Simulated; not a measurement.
## Quasiparticle gap of MoS2/WS2 (heterobilayer)

Wanted: the gap of MoS2/WS2 (heterobilayer) with a many-body correction, and the time that it takes.

Program: the unnamed code. Level of theory: HSE06, then G0W0 on it, plane waves, PAW. Results are calculated unless marked as measured.

### Step 1. Starting point

The cell holds 6 atoms: 1 Mo, 4 S and 1 W. Cell: a = 3.119 Å, b = 3.119 Å, c = 41.100 Å, α = 90.0°, β = 90.0°, γ = 120.0°. Regions: layer 1 (MoS2), 3 atoms (1 Mo and 2 S); layer 2 (WS2), 3 atoms (1 W and 2 S). Vacuum lies along c.

Coordinates:

```cif
data_structure
_symmetry_space_group_name_H-M 'P 1'
_symmetry_Int_Tables_number 1
_cell_length_a 3.1191
_cell_length_b 3.1191
_cell_length_c 41.1000
_cell_angle_alpha 90.000
_cell_angle_beta 90.000
_cell_angle_gamma 120.000
_cell_volume 346.29
loop_
_atom_site_label
_atom_site_type_symbol
_atom_site_fract_x
_atom_site_fract_y
_atom_site_fract_z
_atom_site_occupancy
Mo1 Mo 0.33333 0.66667 0.42892 1
S2 S 0.66667 0.33333 0.46684 1
S3 S 0.66667 0.33333 0.39089 1
W4 W 0.66667 0.33333 0.57084 1
S5 S 0.00000 0.00000 0.60911 1
S6 S 0.00000 0.00000 0.53259 1
```

The structure was relaxed with PBEsol-D3(BJ). The runs that relaxed it are not among those shown. Spin-orbit coupling is left out unless a step names it. The default PAW set here is soft_1. Its files were made with PBE. The Coulomb interaction is cut off across the vacuum.

### Step 2. HSE06 levels on the mesh and at listed points

HSE06 mixes in a quarter of exact exchange at short range.

This step: DFT, HSE06, plane waves, PAW.

input.yaml

```yaml
crystal:
  lattice:
    - [3.1191152314, 0.0, 0.0]
    - [-1.5595576157, 2.7012330277, 0.0]
    - [0.0, 0.0, 41.1]
  atoms:
    - { symbol: Mo, position: [0.3333333333, 0.6666666667, 0.4289241179] }
    - { symbol: S, position: [0.6666666667, 0.3333333333, 0.4668383711] }
    - { symbol: S, position: [0.6666666667, 0.3333333333, 0.3908891087] }
    - { symbol: W, position: [0.6666666667, 0.3333333333, 0.5708371554] }
    - { symbol: S, position: [0.0, 0.0, 0.6091108913] }
    - { symbol: S, position: [0.0, 0.0, 0.5325929808] }
  periodic: [true, true, false]
kpoints:
  mp_grid: { grid: [9, 9, 1] }
  band_path:
    path:
      - [0.0, 0.0, 0.0]
      - [0.5, 0.0, 0.0]
      - [0.3333333333, 0.3333333333, 0.0]
      - [0.1666666667, 0.1666666667, 0.0]
    npoints: 1
hamiltonian:
  xc: hse06
  pseudopotentials: { kind: paw, paw: { folder: "./paw" } }
scf:
  occupations: { method: fixed }
  n_extra_bands: 6
output:
  eigenvalues: true
```

The run is started by

```console
> dft run input.yaml --threads 3 --pin off --max-ram 92160MiB --backend cuda --events-out ev --progress --plain --runs-dir out --devices 1 --max-vram 13GiB
```

Numbers of over 12 decimals in the logs are rounded to 6 here.

Log:

```text
scf.n_extra_bands = 6 over 26 filled bands (N_el = 52.0): the run solves 32 bands
GPUs: using 1 of 1 available (devices: 1).
Engine: dft, x86_64-unknown-linux-gnu
Pseudopotentials: kind: paw
Pseudopotential: Mo, paw, valence charge 14, recommended cutoff 420 eV (normal), <dir>
Pseudopotential: S, paw, valence charge 6, recommended cutoff 420 eV (normal), <dir>
Pseudopotential: W, paw, valence charge 14, recommended cutoff 420 eV (normal), <dir>
Functional definition: HSE06
  parameter a = 0.25
  parameter omega = 0.11/bohr
  exchange = pbe_x - a*pbe_x_sr(omega) + a*exact_x_sr(omega)
  correlation = pbe_c
davidson cushion auto → on  (no smearing: the cushion is to keep the highest requested band from converging to the state above it; pin scf.eigensolver.cushion to override)
device memory: the entry about to start is reckoned to put 2.4 GiB on a device that reports 49.3 GiB free (of which the cap on the GPU budget leaves the run 13.0 GiB)
GPU FFT provider: cuFFT
GPU libraries: cuBLAS 13.8.2, cuFFT 12.4.0, cuSOLVER 12.3.4
Crystal: 6 atoms, lattice volume = 346.286 Å³
Basis set: ecut = 420 eV, 6713 PW (Γ)
Bands: 32, of which v1, the nominal top of the filled ones, is band 26 counted from 1 (25 counted from 0)
Symmetry: 6 space group operations
Space group: P3m1 (ITA 156), of the structure as read, at distance tolerance 7.0e-5 Å
k-points: 12 of 81 (time reversal used)
Non-local potential: Mo, projectors of the file, l = 0: 3, l = 1: 2, l = 2: 2, l = 3: 1
Non-local potential: S, projectors of the file, l = 0: 2, l = 1: 2, l = 2: 1
Non-local potential: W, projectors of the file, l = 0: 3, l = 1: 2, l = 2: 2, l = 3: 1
PAW form: soft (Blöchl's): semilocal exchange-correlation on the pseudo side does not see the compensation charge
PAW frozen core: Mo, regenerated for the run's functional, and the local potential with it (the file was generated under x = pbe(κ = 0.804, μ = 0.219515), c = pbe(β = 0.066725))
PAW frozen core: S, regenerated for the run's functional, and the local potential with it (the file was generated under x = pbe(κ = 0.804, μ = 0.219515), c = pbe(β = 0.066725))
PAW frozen core: W, regenerated for the run's functional, and the local potential with it (the file was generated under x = pbe(κ = 0.804, μ = 0.219515), c = pbe(β = 0.066725))
PAW one-centre angular grid: Mo, 590 points (default); XC on 64 Gauss nodes
PAW one-centre angular grid: S, 110 points (default); XC on 64 Gauss nodes
PAW one-centre angular grid: W, 590 points (default); XC on 64 Gauss nodes
Initial wavefunctions: pseudopotential atomic-orbital guess
GPU buffer pool allocated for 165888 grid points (all kernels)
GPU transforms: local potential and band sums: pruned to the plane-wave sphere, on 24×24×288
Functional: x = pbe(κ = 0.804, μ = 0.219515), c = pbe(β = 0.066725), warm-up for x = pbe(κ = 0.804, μ = 0.219515) + 0.25 (exact − pbe) at short range (hse, ω = 0.207870 Å⁻¹), c = pbe(β = 0.066725); HSE06 as pw.x's `hse` composes it (authors' and Libxc's form: `xc: wpbeh`)
iter 1 solved again at ethr=1.38e-2 eV; its pass at ethr=1.00e-1 eV (dr2=7.18e0 eV) is discarded
SCF iter   1: F=—  HF=-18956.858655 eV  |F-HF|=—  |Δ(HF+E_count)|=         —  Δρ=3.83e-2  dr2=7.14e0  ethr=1.38e-2  ⟨swp⟩=3.2  Hψ=2087  notcnv=0
preconditioner: auto → none  [insulator: Δε(μ)=1.130 eV  Ē_g=8.870 eV  n_scr=26 (ndim 8)  ℏωp=12.0 eV  f_vac=0.689]
SCF iter   2: F=—  HF=-18958.216659 eV  |F-HF|=—  |Δ(HF+E_count)|=    1.36e0  Δρ=5.39e-2  dr2=5.41e1  ethr=1.37e-2  ⟨swp⟩=4.7  Hψ=1162  notcnv=0  recentre
SCF iter   3: F=—  HF=-18958.160987 eV  |F-HF|=—  |Δ(HF+E_count)|=   5.57e-2  Δρ=5.13e-2  dr2=3.03e2  ethr=1.37e-2  ⟨swp⟩=5.7  Hψ=1062  notcnv=0
SCF iter   4: F=—  HF=-18955.430683 eV  |F-HF|=—  |Δ(HF+E_count)|=    2.73e0  Δρ=1.64e-2  dr2=2.21e0  ethr=1.37e-2  ⟨swp⟩=3.2  Hψ=931  notcnv=0
SCF iter   5: F=—  HF=-18955.299998 eV  |F-HF|=—  |Δ(HF+E_count)|=   1.31e-1  Δρ=9.36e-3  dr2=2.74e0  ethr=4.25e-3  ⟨swp⟩=3.1  Hψ=909  notcnv=0
SCF iter   6: F=—  HF=-18955.251584 eV  |F-HF|=—  |Δ(HF+E_count)|=   4.84e-2  Δρ=6.36e-3  dr2=1.54e0  ethr=4.25e-3  ⟨swp⟩=2.0  Hψ=852  notcnv=0
SCF iter   7: F=—  HF=-18955.171658 eV  |F-HF|=—  |Δ(HF+E_count)|=   7.99e-2  Δρ=3.08e-3  dr2=3.44e-1  ethr=2.97e-3  ⟨swp⟩=2.0  Hψ=852  notcnv=0
SCF iter   8: F=—  HF=-18955.155634 eV  |F-HF|=—  |Δ(HF+E_count)|=   1.60e-2  Δρ=2.17e-3  dr2=2.51e-1  ethr=6.61e-4  ⟨swp⟩=3.6  Hψ=889  notcnv=0  defer=1
SCF iter   9: F=—  HF=-18955.137308 eV  |F-HF|=—  |Δ(HF+E_count)|=   1.83e-2  Δρ=1.10e-3  dr2=7.32e-2  ethr=4.83e-4  ⟨swp⟩=2.1  Hψ=853  notcnv=0
[...]
SCF 1 stopped early in 15 iterations: F = -18955.127403 eV  dr2 = 1.36e-5
  greatest PAW one-centre occupation: 0.999 electrons in one spin orbital (limit 2), on the W atom at site 3 (counted from 0), in its partial waves of l = 0
device memory: the entry about to start is reckoned to put 3.0 GiB (of the 3.2 GiB reckoned in all, the device holds 0.2 GiB already) on a device that reports 44.2 GiB free (of which the cap on the GPU budget leaves the run 12.8 GiB)
GPU FFT provider: cuFFT
GPU libraries: cuBLAS 13.8.2, cuFFT 12.4.0, cuSOLVER 12.3.4
Initial density: handed on by an earlier stage of this run
Initial wavefunctions: those handed on with the density
GPU buffer pool allocated for 165888 grid points (all kernels)
GPU transforms: local potential and band sums: pruned to the plane-wave sphere, on 24×24×288
Functional: x = pbe(κ = 0.804, μ = 0.219515) + 0.25 (exact − pbe) at short range (hse, ω = 0.207870 Å⁻¹), c = pbe(β = 0.066725); HSE06 as pw.x's `hse` composes it (authors' and Libxc's form: `xc: wpbeh`)
Exchange kernel: α = 0.2500, screened, ω = 0.2079 Å⁻¹, Wigner–Seitz truncation, v(0) = 1046.9216 eV·Å³, q-mesh 9×9×1, nearest image of the exchange supercell L = 28.07 Å, pair-density grid 15×15×180, without the augmentation charges, whose exchange is taken in its separable form by FFT convolution over the k-point mesh (sized by the pseudopotential files, 20×20×288 at the most), smooth part of the exact exchange by density-matrix convolution in up to 14.92 GiB of GPU memory as planned if the GPU has room (build and FFT work areas not counted)
Frozen-core exchange: fock
[...]
preconditioner: auto → none  [insulator: Δε(μ)=1.776 eV  Ē_g=9.744 eV  n_scr=26 (ndim 8)  ℏωp=12.0 eV  f_vac=0.693]
[...]
SCF iter   4: F=—  HF=-18960.209613 eV  |F-HF|=—  |Δ(HF+E_count)|=   9.59e-3  Δρ=8.55e-4  dr2=5.88e-3  ethr=2.61e-7  ⟨swp⟩=5.2  Hψ=1637  notcnv=0
SCF iter   5: F=—  HF=-18960.208859 eV  |F-HF|=—  |Δ(HF+E_count)|=   7.55e-4  Δρ=3.29e-4  dr2=3.54e-3  ethr=2.61e-7  ⟨swp⟩=5.2  Hψ=1530  notcnv=0
SCF iter   6: F=—  HF=-18960.208476 eV  |F-HF|=—  |Δ(HF+E_count)|=   3.83e-4  Δρ=1.51e-4  dr2=1.56e-4  ethr=2.61e-7  ⟨swp⟩=4.8  Hψ=1218  notcnv=0
SCF iter   7: F=—  HF=-18960.209319 eV  |F-HF|=—  |Δ(HF+E_count)|=   8.43e-4  Δρ=2.08e-4  dr2=4.28e-4  ethr=7.36e-8  ⟨swp⟩=4.6  Hψ=1400  notcnv=0
SCF iter   8: F=-18960.209239 eV  HF=-18960.209248 eV  |F-HF|=9.40e-6  |Δ(HF+E_count)|=   7.11e-5  Δρ=5.23e-5  dr2=1.61e-5  ethr=7.36e-8  ⟨swp⟩=4.0  Hψ=1215  notcnv=0
SCF 2 stopped early in 8 iterations: F = -18960.209239 eV  dr2 = 1.61e-5
  greatest PAW one-centre occupation: 1.000 electrons in one spin orbital (limit 2), on the W atom at site 3 (counted from 0), in its partial waves of l = 0
hybrid outer 1: dexx = +1.796e-2 eV, tail = 5.25e-5 eV
GPU FFT provider: cuFFT
GPU libraries: cuBLAS 13.8.2, cuFFT 12.4.0, cuSOLVER 12.3.4
GPU buffer pool allocated for 165888 grid points (all kernels)
GPU transforms: local potential and band sums: pruned to the plane-wave sphere, on 24×24×288
Exchange kernel: α = 0.2500, screened, ω = 0.2079 Å⁻¹, Wigner–Seitz truncation, v(0) = 1046.9216 eV·Å³, q-mesh 9×9×1, nearest image of the exchange supercell L = 28.07 Å, pair-density grid 15×15×180, without the augmentation charges, whose exchange is taken in its separable form by FFT convolution over the k-point mesh (sized by the pseudopotential files, 20×20×288 at the most), smooth part of the exact exchange by density-matrix convolution in up to 14.92 GiB of GPU memory as planned if the GPU has room (build and FFT work areas not counted)
Frozen-core exchange: fock
SCF iter   1: F=—  HF=-18960.209275 eV  |F-HF|=—  |Δ(HF+E_count)|=         —  Δρ=3.34e-5  dr2=3.75e-6  ethr=5.05e-7  ⟨swp⟩=3.0  Hψ=875  notcnv=0
preconditioner: auto → none  [insulator: Δε(μ)=1.660 eV  Ē_g=9.668 eV  n_scr=26 (ndim 8)  ℏωp=12.0 eV  f_vac=0.694]
SCF iter   2: F=—  HF=-18960.209275 eV  |F-HF|=—  |Δ(HF+E_count)|=   4.63e-7  Δρ=1.32e-5  dr2=6.29e-7  ethr=6.27e-9  ⟨swp⟩=4.5  Hψ=1064  notcnv=0
SCF iter   3: F=—  HF=-18960.209276 eV  |F-HF|=—  |Δ(HF+E_count)|=   1.44e-6  Δρ=8.86e-6  dr2=9.03e-7  ethr=9.10e-10  ⟨swp⟩=5.0  Hψ=1229  notcnv=0
SCF iter   4: F=—  HF=-18960.209276 eV  |F-HF|=—  |Δ(HF+E_count)|=   4.76e-8  Δρ=5.49e-6  dr2=5.35e-7  ethr=9.10e-10  ⟨swp⟩=3.8  Hψ=1086  notcnv=0
SCF iter   5: F=-18960.209276 eV  HF=-18960.209276 eV  |F-HF|=7.26e-8  |Δ(HF+E_count)|=   7.27e-8  Δρ=2.19e-6  dr2=8.65e-8  ethr=9.10e-10  ⟨swp⟩=2.7  Hψ=862  notcnv=0
SCF 3 converged in 5 iterations: F = -18960.209276 eV  dr2 = 8.65e-8
hybrid outer 2: dexx = +1.931e-6 eV, tail = 1.88e-7 eV, Δε = 3.89e-3 eV (about 2.56e-4 eV left of the loop's levels)
device memory: the entry about to start is reckoned to put 1.5 GiB on a device that reports 47.4 GiB free (of which the cap on the GPU budget leaves the run 13.0 GiB)
NSCF: frozen V_eff on 4 k-points
hybrid SCF converged: 2 outer / 13 inner (+15 warm-up), last move |dexx| = 1.93e-6 eV, tail = 1.88e-7 eV
Stability not checked: this state was not tested for a lower state beside it, because the functional holds exact exchange (a hybrid, or Hartree-Fock), whose exchange loop this test does not read (fock_operator; see scf.lower_state_search)
Free energy (F): -18960.209276 eV
Frozen-core exchange: fock
Harris-Foulkes:  -18960.209276 eV  (|F-HF|=7.26e-8)
Internal energy: -18960.209276 eV  (E = F + TS)
E sigma→0 (E₀):  -18960.209276 eV
Fermi energy:    -5.551059 eV
--- Per-component energies (eV) ---
  E_band       = -1292.065782
  E_kinetic    = 1270.188274
  E_local      = -196168.896916  (includes V_loc(G=0)·N_el)
  E_nonlocal   = 259.489127
  E_hartree    = 97287.377289
  E_xc         = -642.878416
  E_vxc        = -627.779363  (∫ρ·V_xc dr)
  E_exx        = -128.228205  (= α·E_x^exact, valence–valence)
  E_paw        = -14257.449842  (= ΣΔE_a)
  E_vpaw       = -343.364944  (= ΣTr[D̂ρ^β])
  E_aug_tail   = 0.000196  (compensation charges beyond the density's cutoff)
  E_ewald      = 93423.925199
  E_core_change = -3.735982  (= ΣΔE_core)
  E_smearing   = -0.000000  (= −TS)
  E_closure    = -0.000000  (closes the sum)
  Σ components = -18960.209276   (vs F -18960.209276, Δ=3.64e-12)
--- Band table (eV; the first three rows and the last of 12) ---
  k-point 0: bands = [... 22 lower, -7.8845, -7.8845, -6.6748, -5.5511, -2.6509, -2.6509, -2.3980, -2.3980, ... 2 higher]
  k-point 1: bands = [... 22 lower, -7.8803, -7.4072, -6.7204, -5.9499, -2.8771, -2.7901, -2.6858, -2.6391, ... 2 higher]
  k-point 2: bands = [... 22 lower, -8.2365, -7.6271, -7.1258, -6.9317, -3.5095, -3.1001, -3.0087, -2.7612, ... 2 higher]
  k-point 11: bands = [... 22 lower, -9.1304, -8.8550, -6.2417, -6.1553, -3.8919, -3.5666, -2.4820, -2.1779, ... 2 higher]
  the weakly bound empty levels are not read free of the cell's end (exact_exchange)
```

Run time: 44 s. Hardware: 1 × NVIDIA H100 80GB HBM3 (shared by 6 runs) with 3 threads of AMD EPYC 7R13 (Zen 3), shared host; peak memory 1.9 GiB.

Reading the cycles: dr2 is the Hartree energy of the density residual (eV), the measure of convergence; HF is the Harris–Foulkes estimate of the energy, which meets the free energy F at convergence.

This step gave:

| Property | Result |
| --- | --- |
| gap | 1.659 eV |
| valence top at | Γ |
| conduction bottom at | K |
| least direct gap | 2.263 eV |
| cell height | 41.10 Å |
| thickness between outer atoms | 8.969 Å |
| ionisation potential (top face) | 5.473 eV |
| electron affinity (top face) | 3.813 eV |
| exact-exchange fraction | 0.25 |

Over mesh and listed points the gap is 1.659 eV, from k = Γ to k = (0.333, 0.333, 0.000). The least direct gap found is 2.263 eV, at k = (0.333, 0.333, 0.000). The program's warnings for this run: metallic iterate.

[end of part 1 of 2]

[Paths, hosts, dates, memory and timing lines, banners, echoed tables and standing remarks are left out of the program output.]

[Logs are printed without paths, hosts, clocks, repeated set-up lines and the standing remarks that a program may print on its own settings, such as how far it seeks lower states.]

[Runs of the session that timed out or met a known fault of the program may be left out.]

[Cells called generated may have been cut or substituted from an entry of the Crystallography Open Database or the Materials Project.]

[Hosts, paths, dates, database ids (printed as entryN), source tags and the programs' standing remarks are cut or masked in the printed files.]
